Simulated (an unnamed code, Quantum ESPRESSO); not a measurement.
# Work-function anisotropy of Ta, part 2 of 7

Which face of Ta holds its electrons most tightly, and does packing explain the order?

Quantum ESPRESSO 7.5; plane-wave DFT, PBE, GBRV ultrasoft pseudopotentials; geometry and cross-check by the unnamed code with PAW datasets.

So far. Step 2 (Relaxation with the unnamed code of (110)): The relaxation lowers the energy by 5 meV an atom. Held were the atoms numbered 3, 4 and 5; the forces quoted are those on the free ones.

### 3. Self-consistent run of (110), PBE

Both faces of the slab are alike, so a plain periodic cell serves and symmetry is kept.

Level of this step: plane-wave DFT, PBE, GBRV ultrasoft pseudopotentials (Quantum ESPRESSO 7.5).

Contents of 110.pbe.in:

```
&control
  prefix = '110.pbe'
  outdir = './out'
  pseudo_dir = './pseudo'
  calculation = 'scf'
  tprnfor = .true.
/
&system
  ibrav = 0
  nat = 7
  ntyp = 1
  ecutwfc = 40
  ecutrho = 200
  occupations = 'smearing'
  smearing = 'mv'
  degauss = 0.02
/
&electrons
  conv_thr = 1e-07
  mixing_beta = 0.4
  electron_maxstep = 120
  mixing_mode = 'local-TF'
/
ATOMIC_SPECIES
  Ta  180.9479  ta_pbe_v1.uspp.F.UPF
CELL_PARAMETERS angstrom
  2.34052344570000 -1.65500000000000 0.00000000000000
  2.34052344570000 1.65500000000000 0.00000000000000
  0.00000000000000 0.00000000000000 30.04314067440000
ATOMIC_POSITIONS crystal
  Ta  0.000000000000 0.000000000000 0.268679525909
  Ta  0.500000000000 0.500000000000 0.343679536783
  Ta  0.000000000000 0.000000000000 0.422094581600
  Ta  0.500000000000 0.500000000000 0.500000000000
  Ta  0.000000000000 0.000000000000 0.577905418400
  Ta  0.500000000000 0.500000000000 0.656320460141
  Ta  0.000000000000 0.000000000000 0.731320451992
K_POINTS automatic
  12 12 1 0 0 0
```

On the command line:

```console
OMP_NUM_THREADS=1 mpirun -n 4 pw.x -nk 4 -in 110.pbe.in > 110.pbe.out
```

The log of the run:

```text
Program PWSCF v.7.5 starts
[citation notice left out]

     Parallel version (MPI & OpenMP), running on       4 processor cores
     Number of MPI processes:                 4
     Threads/MPI process:                     1

     MPI processes distributed on     1 nodes
[...]
Current dimensions of program PWSCF are:
     Max number of different atomic species (ntypx) = 10
     Max number of k-points (npk) =  40000
     Max angular momentum in pseudopotentials (lmaxx) =  4
     Message from routine setup:
     using ibrav=0 with symmetry is DISCOURAGED, use correct ibrav instead

     K-points division:     npool     =       4
     Subspace diagonalization in iterative solution of the eigenvalue problem:
     a serial algorithm will be used

     G-vector sticks info
     --------------------
     sticks:   dense  smooth     PW     G-vecs:    dense   smooth      PW
     Sum         449     345    117                74939    53597   10115

     Using Slab Decomposition

     bravais-lattice index     =            0
     lattice parameter (alat)  =       5.4170  a.u.
     unit-cell volume          =    1570.6627 (a.u.)^3
     number of atoms/cell      =            7
     number of atomic types    =            1
     number of electrons       =        91.00
     number of Kohn-Sham states=           55
     kinetic-energy cutoff     =      40.0000  Ry
     charge density cutoff     =     200.0000  Ry
     scf convergence threshold =      1.0E-07
     mixing beta               =       0.4000
     number of iterations used =            8  local-TF  mixing
     Exchange-correlation= SLA  PW   PBE  PBE
                           (   1   4   3   4   0   0   0)

     celldm(1)=   5.416983  celldm(2)=   0.000000  celldm(3)=   0.000000
     celldm(4)=   0.000000  celldm(5)=   0.000000  celldm(6)=   0.000000

     crystal axes: (cart. coord. in units of alat)
               a(1) = (   0.816497  -0.577350   0.000000 )
               a(2) = (   0.816497   0.577350   0.000000 )
               a(3) = (   0.000000   0.000000  10.480614 )

     reciprocal axes: (cart. coord. in units 2 pi/alat)
               b(1) = (  0.612372 -0.866025  0.000000 )
               b(2) = (  0.612372  0.866025 -0.000000 )
               b(3) = ( -0.000000  0.000000  0.095414 )

     PseudoPot. # 1 for Ta read from file:
     ./pseudo/ta_pbe_v1.uspp.F.UPF
     Pseudo is Ultrasoft + core correction, Zval = 13.0
     Generated by new atomic code, or converted to UPF format
     Using radial grid of  921 points,  7 beta functions with:
                l(1) =   0
                l(2) =   0
                l(3) =   1
                l(4) =   1
                l(5) =   2
                l(6) =   2
                l(7) =   3
     Q(r) pseudized with  6 coefficients,  rinner =    1.300   1.300   1.300
                                                       1.300   1.300   1.300
                                                       1.300

     atomic species   valence    mass     pseudopotential
     Ta               13.00   180.94790     Ta( 1.00)

      8 Sym. Ops., with inversion, found

   Cartesian axes

     site n.     atom                  positions (alat units)
         1        Ta     tau(   1) = (   0.0000000   0.0000000   2.8159263  )
         2        Ta     tau(   2) = (   0.8164966   0.0000000   3.6019724  )
         3        Ta     tau(   3) = (   0.0000000   0.0000000   4.4238102  )
         4        Ta     tau(   4) = (   0.8164966   0.0000000   5.2403068  )
         5        Ta     tau(   5) = (   0.0000000   0.0000000   6.0568033  )
         6        Ta     tau(   6) = (   0.8164966   0.0000000   6.8786411  )
         7        Ta     tau(   7) = (   0.0000000   0.0000000   7.6646870  )

     number of k points=    43  Marzari-Vanderbilt smearing, width (Ry)=  0.0200
                       cart. coord. in units 2pi/alat
        k(    1) = (   0.0000000   0.0000000   0.0000000), wk =   0.0138889
        k(    2) = (   0.0510310   0.0721688   0.0000000), wk =   0.0555556
        k(    3) = (   0.1020621   0.1443376   0.0000000), wk =   0.0555556
        k(    4) = (   0.1530931   0.2165064   0.0000000), wk =   0.0555556
        k(    5) = (   0.2041241   0.2886751   0.0000000), wk =   0.0555556
        k(    6) = (   0.2551552   0.3608439   0.0000000), wk =   0.0555556
        k(    7) = (  -0.3061862  -0.4330127   0.0000000), wk =   0.0277778
        k(    8) = (   0.1020621   0.0000000   0.0000000), wk =   0.0277778
        k(    9) = (   0.1530931   0.0721688   0.0000000), wk =   0.0555556
        k(   10) = (   0.2041241   0.1443376   0.0000000), wk =   0.0555556
[...]
k(   43) = (  -0.6123724   0.0000000   0.0000000), wk =   0.0138889

     Dense  grid:    74939 G-vectors     FFT dimensions: (  25,  25, 256)

     Smooth grid:    53597 G-vectors     FFT dimensions: (  24,  24, 240)

     Initial potential from superposition of free atoms

     starting charge      90.9922, renormalised to      91.0000

     negative rho (up, down):  6.573E-01 0.000E+00
     Starting wfcs are   91 randomized atomic wfcs

     Self-consistent Calculation

     iteration #  1     ecut=    40.00 Ry     beta= 0.40
     Davidson diagonalization with overlap
     ethr =  1.00E-02,  avg # of iterations =  2.0

     negative rho (up, down):  6.630E-01 0.000E+00

     total energy              =    -993.01903399 Ry
     estimated scf accuracy    <       9.25277622 Ry

     iteration #  2     ecut=    40.00 Ry     beta= 0.40
[...]
negative rho (up, down):  6.701E-01 0.000E+00

[...]
total energy              =    -992.95634544 Ry
     estimated scf accuracy    <       1.95068924 Ry

     iteration #  3     ecut=    40.00 Ry     beta= 0.40
[...]
negative rho (up, down):  6.760E-01 0.000E+00

[...]
total energy              =    -992.96254737 Ry
     estimated scf accuracy    <       0.32807358 Ry

     iteration #  4     ecut=    40.00 Ry     beta= 0.40
[...]
negative rho (up, down):  6.768E-01 0.000E+00

[...]
total energy              =    -993.01304571 Ry
     estimated scf accuracy    <       2.84591735 Ry

     iteration #  5     ecut=    40.00 Ry     beta= 0.40
[...]
estimated scf accuracy    <       0.10968604 Ry

     iteration # 10     ecut=    40.00 Ry     beta= 0.40
[...]
negative rho (up, down):  6.846E-01 0.000E+00

[...]
total energy              =    -992.98094487 Ry
     estimated scf accuracy    <       0.16429895 Ry

     iteration # 11     ecut=    40.00 Ry     beta= 0.40
[...]
negative rho (up, down):  6.897E-01 0.000E+00

[...]
total energy              =    -992.98325117 Ry
     estimated scf accuracy    <       0.00101939 Ry

     iteration # 12     ecut=    40.00 Ry     beta= 0.40
[...]
c_bands:  1 eigenvalues not converged
[...]
negative rho (up, down):  6.865E-01 0.000E+00

[...]
total energy              =    -992.98326111 Ry
     estimated scf accuracy    <       0.00210081 Ry

     iteration # 13     ecut=    40.00 Ry     beta= 0.40
[...]
negative rho (up, down):  6.862E-01 0.000E+00

[...]
total energy              =    -992.98332385 Ry
     estimated scf accuracy    <       0.00017441 Ry

     iteration # 14     ecut=    40.00 Ry     beta= 0.40
[...]
negative rho (up, down):  6.849E-01 0.000E+00

[...]
total energy              =    -992.98335264 Ry
     estimated scf accuracy    <       0.00049197 Ry

     iteration # 15     ecut=    40.00 Ry     beta= 0.40
[...]
negative rho (up, down):  6.848E-01 0.000E+00

[...]
total energy              =    -992.98336494 Ry
     estimated scf accuracy    <       0.00004211 Ry

     iteration # 16     ecut=    40.00 Ry     beta= 0.40
[...]
negative rho (up, down):  6.847E-01 0.000E+00

[...]
total energy              =    -992.98336413 Ry
     estimated scf accuracy    <       0.00001440 Ry

     iteration # 17     ecut=    40.00 Ry     beta= 0.40
[...]
negative rho (up, down):  6.846E-01 0.000E+00

[...]
total energy              =    -992.98336496 Ry
     estimated scf accuracy    <       0.00000083 Ry

     iteration # 18     ecut=    40.00 Ry     beta= 0.40
[...]
negative rho (up, down):  6.846E-01 0.000E+00

[...]
total energy              =    -992.98336512 Ry
     estimated scf accuracy    <       0.00000025 Ry

     iteration # 19     ecut=    40.00 Ry     beta= 0.40
[...]
negative rho (up, down):  6.846E-01 0.000E+00

[...]
End of self-consistent calculation

          k = 0.0000 0.0000 0.0000 (  6813 PWs)   bands (ev):

   -59.4830 -59.4830 -59.1152 -59.1084 -59.0728 -59.0490 -59.0057 -26.3120
   -26.2981 -26.0349 -25.7896 -25.6343 -25.6340 -25.5155 -25.4116 -25.4116
   -25.3707 -25.3014 -25.2933 -25.2072 -25.1324 -25.1078 -25.1028 -25.1027
   -25.0586 -25.0398 -25.0394 -25.0199   0.3239   0.7768   1.5242   2.4270
     3.1555   3.5270   3.6809   6.5356   6.6326   6.9589   7.4374   7.5901
     7.6654   7.9402   8.2392   8.2627   8.3621   8.6139   8.6801   8.7010
     8.9090   9.0380   9.2951   9.4605  10.1074  11.2463  11.3385

          k = 0.0510 0.0722 0.0000 (  6789 PWs)   bands (ev):

   -59.4790 -59.4790 -59.1103 -59.1040 -59.0690 -59.0461 -59.0034 -26.2953
   -26.2843 -26.0263 -25.8098 -25.6797 -25.6537 -25.5219 -25.4426 -25.4413
   -25.3932 -25.3216 -25.3120 -25.2105 -25.1826 -25.1319 -25.1273 -25.0954
   -25.0936 -25.0667 -25.0639 -25.0416   0.5502   0.9949   1.7331   2.6340
     3.3753   3.7557   3.9082   6.5775   6.6650   6.9746   7.4376   7.4835
     7.5890   7.9292   8.0293   8.1201   8.3236   8.4894   8.5369   8.7157
     8.8937   8.9574   9.1356   9.4935  10.3077  11.0605  11.1727

          k = 0.1021 0.1443 0.0000 (  6738 PWs)   bands (ev):

   -59.4683 -59.4682 -59.0968 -59.0920 -59.0585 -59.0382 -58.9974 -26.2525
   -26.2487 -26.0063 -25.8834 -25.8050 -25.7304 -25.5824 -25.5040 -25.4940
   -25.4701 -25.3946 -25.3812 -25.3074 -25.2661 -25.1877 -25.1707 -25.1543
   -25.1280 -25.1143 -25.0773 -25.0524   1.1888   1.5995   2.2938   3.1661
     3.9338   4.3554   4.5172   6.6392   6.6747   6.9008   7.2938   7.3497
     7.3953   7.6552   7.7290   7.9040   7.9861   8.1366   8.2705   8.3230
     8.4168   9.2992   9.2997  10.0448  10.7259  11.0025  11.1005

          k = 0.1531 0.2165 0.0000 (  6731 PWs)   bands (ev):

   -59.4535 -59.4535 -59.0780 -59.0753 -59.0437 -59.0279 -58.9899 -26.2121
   -26.2107 -26.0363 -26.0285 -25.9276 -25.8512 -25.7287 -25.6366 -25.5825
   -25.5464 -25.4959 -25.4867 -25.4306 -25.3232 -25.2591 -25.2153 -25.1723
   -25.1594 -25.1282 -25.0740 -25.0575   2.1229   2.4398   2.9996   3.7322
     4.4509   4.9688   5.2296   6.5995   6.6594   6.7682   7.1109   7.3443
     7.3756   7.3925   7.5185   7.5905   7.6447   7.7186   7.7624   7.8631
     7.9467   9.9528   9.9623  10.9829  11.0570  11.2601  11.2652

          k = 0.2041 0.2887 0.0000 (  6733 PWs)   bands (ev):

   -59.4387 -59.4387 -59.0589 -59.0580 -59.0278 -59.0180 -58.9836 -26.2423
   -26.2421 -26.1710 -26.1704 -25.9709 -25.9584 -25.8559 -25.8093 -25.7361
   -25.6109 -25.5529 -25.5402 -25.4530 -25.3578 -25.3156 -25.2837 -25.1780
   -25.1607 -25.1273 -25.0725 -25.0624   3.1612   3.2628   3.5403   3.9848
     4.5028   5.0218   5.4581   6.6715   6.7141   6.8172   6.8535   7.0179
     7.1274   7.1941   7.4563   7.5309   7.6434   7.8040   7.9686   7.9943
     8.1017  10.6760  10.6791  11.1038  11.3188  11.6404  11.7530

          k = 0.2552 0.3608 0.0000 (  6709 PWs)   bands (ev):

   -59.4278 -59.4278 -59.0449 -59.0448 -59.0146 -59.0112 -58.9807 -26.3591
   -26.3582 -26.2358 -26.2310 -26.0764 -26.0493 -25.9646 -25.8352 -25.7928
   -25.6190 -25.5928 -25.5404 -25.4448 -25.3807 -25.3656 -25.3614 -25.1728
   -25.1537 -25.1298 -25.0724 -25.0657   3.7575   3.7643   4.0133   4.0146
     4.3868   4.7878   5.2231   6.5994   6.6248   6.6474   6.7396   6.7900
     6.8085   6.8537   7.4521   7.7588   7.8554   8.3743   8.5950   8.8986
     9.0679  11.0998  11.1343  11.3892  11.5397  11.7115  11.8055

[...]
the Fermi energy is     8.0581 ev

!    total energy              =    -992.98336514 Ry
     estimated scf accuracy    <          8.4E-09 Ry
     smearing contrib. (-TS)   =       0.00195679 Ry
     internal energy E=F+TS    =    -992.98532193 Ry

     The total energy is F=E-TS. E is the sum of the following terms:
     one-electron contribution =   -7675.21524362 Ry
     hartree contribution      =    3847.57124686 Ry
     xc contribution           =    -295.60664184 Ry
     ewald contribution        =    3130.26531667 Ry

     convergence has been achieved in  19 iterations

     negative rho (up, down):  6.846E-01 0.000E+00

     Forces acting on atoms (cartesian axes, Ry/au):

     atom    1 type  1   force =     0.00000000    0.00000000    0.00107783
     atom    2 type  1   force =     0.00000000    0.00000000   -0.00062207
     atom    3 type  1   force =     0.00000000    0.00000000   -0.00217408
     atom    4 type  1   force =     0.00000000    0.00000000    0.00000000
     atom    5 type  1   force =     0.00000000    0.00000000    0.00217408
     atom    6 type  1   force =     0.00000000    0.00000000    0.00062207
     atom    7 type  1   force =     0.00000000    0.00000000   -0.00107783

     Total force =     0.003543     Total SCF correction =     0.000557
     SCF correction compared to forces is large: reduce conv_thr to get better values

[...]
=------------------------------------------------------------------------------=
   JOB DONE.
=------------------------------------------------------------------------------=
```

This step gave:

- free energy: -13510.2269 eV
- Fermi energy: 8.058 eV

### 4. Potential by pp.x of (110)

plot_num = 11 writes the bare and Hartree potential. It leaves out exchange and correlation, which fade slowly, so it flattens close to the surface.

Contents of 110.pbe.pot.in:

```
&inputpp
  prefix = '110.pbe'
  outdir = './out'
  filplot = '110.pbe.pot.dat'
  plot_num = 11
/
```

On the command line:

```console
OMP_NUM_THREADS=1 mpirun -n 4 pp.x -in 110.pbe.pot.in > 110.pbe.pot.out
```

The log of the run:

```text
[banner, memory and clock lines left out]
Program POST-PROC v.7.5 starts

          URL

     ./out/110.pbe.save/

     IMPORTANT: XC functional enforced from input :
     Exchange-correlation= PBE
                           (   1   4   3   4   0   0   0)
     Any further DFT definition will be discarded
     Please, verify this is what you really want

     negative rho (up, down):  6.846E-01 0.000E+00

     Calling punch_plot, plot_num =  11
     Writing data to file  110.pbe.pot.dat
     Message from routine chdens:
     namelist plot not found or invalid, exiting
```

Read from the output:

- work function of the upper face: 4.768 eV
- slope of the potential above: 0.001041 eV/Å
- upper vacuum line continued to the top atoms, over the Fermi level: 4.762 eV
- work function of the lower face: 4.768 eV
- slope of the potential below: -7.23e-4 eV/Å
- lower vacuum line continued to the bottom atoms, over the Fermi level: 4.764 eV

The potential energy, planar mean oscillates, so the rows of the table below give means over windows of 2.35 Å about each position, cut where the curve ends. Its maxima inside the range that stand out by 2 % of the span (Å: eV): 9.2: -2.10, 11.5: -1.17, 13.8: -1.31, 16.2: -1.31, 18.5: -1.17, 20.9: -2.10. Its minima: 7.9: -7.99, 10.3: -7.69, 12.7: -7.61, 15.0: -7.62, 17.4: -7.61, 19.7: -7.69, 22.2: -7.99.

Electrostatic potential energy of an electron; zero at the Fermi level. Potential energy, planar mean against z; means over each step:

z (Å), potential energy, planar mean (eV) and a bar from the least value:
```
     1.18       4.77 ##############################
     3.53       4.76 ##############################
     5.88       3.58 ###########################
     8.23      -5.68 
    10.58      -5.34 #
    12.93      -5.31 #
    15.28      -5.31 #
    17.63      -5.28 #
    19.98      -5.55 
    22.33      -4.88 ##
    24.68       4.38 #############################
    27.03       4.77 ##############################
    29.38       4.77 ##############################
```

### 5. Ground state of (110), LDA

The same atoms under a second functional.

Level of this step: plane-wave DFT, LDA, GBRV ultrasoft pseudopotentials (Quantum ESPRESSO 7.5).

110.lda.in is the input of step 3 with these lines changed:

```diff
@@ -1,3 +1,3 @@
 &control
-  prefix = '110.pbe'
+  prefix = '110.lda'
   outdir = './out'
@@ -24,3 +24,3 @@
 ATOMIC_SPECIES
-  Ta  180.9479  ta_pbe_v1.uspp.F.UPF
+  Ta  180.9479  ta_lda_v1.uspp.F.UPF
 CELL_PARAMETERS angstrom
```

On the command line:

```console
OMP_NUM_THREADS=1 mpirun -n 4 pw.x -nk 4 -in 110.lda.in > 110.lda.out
```

The log of the run:

```text
[banner, memory and clock lines left out]
Program PWSCF v.7.5 starts
[...]
Message from routine setup:
[...]
number of electrons       =        91.00
     number of Kohn-Sham states=           55
     kinetic-energy cutoff     =      40.0000  Ry
     charge density cutoff     =     200.0000  Ry
[...]
number of k points=    43  Marzari-Vanderbilt smearing, width (Ry)=  0.0200
[...]
Dense  grid:    74939 G-vectors     FFT dimensions: (  25,  25, 256)
[...]
negative rho (up, down):  6.459E-01 0.000E+00
     Starting wfcs are   91 randomized atomic wfcs
[...]
negative rho (up, down):  6.514E-01 0.000E+00
[...]
estimated scf accuracy    <       8.89713632 Ry
[...]
negative rho (up, down):  6.576E-01 0.000E+00
[...]
estimated scf accuracy    <       1.76559764 Ry
[...]
negative rho (up, down):  6.630E-01 0.000E+00
[...]
estimated scf accuracy    <       0.26852368 Ry
[...]
negative rho (up, down):  6.633E-01 0.000E+00
[...]
estimated scf accuracy    <       2.02550853 Ry
[...]
negative rho (up, down):  6.629E-01 0.000E+00
[...]
estimated scf accuracy    <       1.82395661 Ry
[...]
negative rho (up, down):  6.679E-01 0.000E+00
[...]
estimated scf accuracy    <       0.60274458 Ry
[...]
negative rho (up, down):  6.678E-01 0.000E+00
[...]
estimated scf accuracy    <       0.08340924 Ry
[...]
negative rho (up, down):  6.679E-01 0.000E+00
[...]
estimated scf accuracy    <       0.08493922 Ry
[...]
negative rho (up, down):  6.704E-01 0.000E+00
[...]
estimated scf accuracy    <       0.07967185 Ry
[...]
negative rho (up, down):  6.713E-01 0.000E+00
[...]
estimated scf accuracy    <       0.01828847 Ry
[...]
negative rho (up, down):  6.697E-01 0.000E+00
[...]
estimated scf accuracy    <       0.00383177 Ry
[...]
negative rho (up, down):  6.705E-01 0.000E+00
[...]
estimated scf accuracy    <       0.09114502 Ry
[...]
negative rho (up, down):  6.707E-01 0.000E+00
[...]
estimated scf accuracy    <       0.04406175 Ry
[...]
negative rho (up, down):  6.728E-01 0.000E+00
[...]
estimated scf accuracy    <       0.02941066 Ry
[...]
negative rho (up, down):  6.716E-01 0.000E+00
[...]
estimated scf accuracy    <       0.00032313 Ry
[...]
negative rho (up, down):  6.711E-01 0.000E+00
[...]
estimated scf accuracy    <       0.00284514 Ry
[...]
negative rho (up, down):  6.710E-01 0.000E+00
[...]
estimated scf accuracy    <       0.00002013 Ry
[...]
negative rho (up, down):  6.710E-01 0.000E+00
[...]
estimated scf accuracy    <       0.00006801 Ry
[...]
negative rho (up, down):  6.710E-01 0.000E+00
[...]
estimated scf accuracy    <       0.00001348 Ry
[...]
negative rho (up, down):  6.709E-01 0.000E+00
[...]
estimated scf accuracy    <       0.00000129 Ry
[...]
negative rho (up, down):  6.710E-01 0.000E+00
[...]
estimated scf accuracy    <       0.00000531 Ry
[...]
negative rho (up, down):  6.710E-01 0.000E+00
[...]
estimated scf accuracy    <       0.00000037 Ry
[...]
negative rho (up, down):  6.710E-01 0.000E+00
[...]
the Fermi energy is     7.7653 ev
!    total energy              =    -993.22259798 Ry
     estimated scf accuracy    <       0.00000003 Ry
     smearing contrib. (-TS)   =       0.00205312 Ry
     internal energy E=F+TS    =    -993.22465110 Ry
[...]
one-electron contribution =   -7677.68691832 Ry
     hartree contribution      =    3848.19757810 Ry
     xc contribution           =    -294.00062756 Ry
     ewald contribution        =    3130.26531667 Ry
     convergence has been achieved in  23 iterations
     negative rho (up, down):  6.710E-01 0.000E+00
[...]
Total force =     0.035544     Total SCF correction =     0.000953
[...]
```

Numbers from this step:

* free energy: -13513.4819 eV
* Fermi energy: 7.765 eV

(Part 2 of 7 ends here.)

[Logs are printed without paths, hosts, clocks, repeated set-up lines and the standing remarks that a program may print on its own settings, such as how far it seeks lower states.]

[Hosts, paths, dates, database ids (printed as entryN), source tags and the programs' standing remarks are cut or masked in the printed files.]

[Maps of the electrostatic potential energy from the unnamed code leave out the sawtooth potential of an applied field or a dipole correction, so their vacuum need not be flat; planar profiles and work functions include it.]
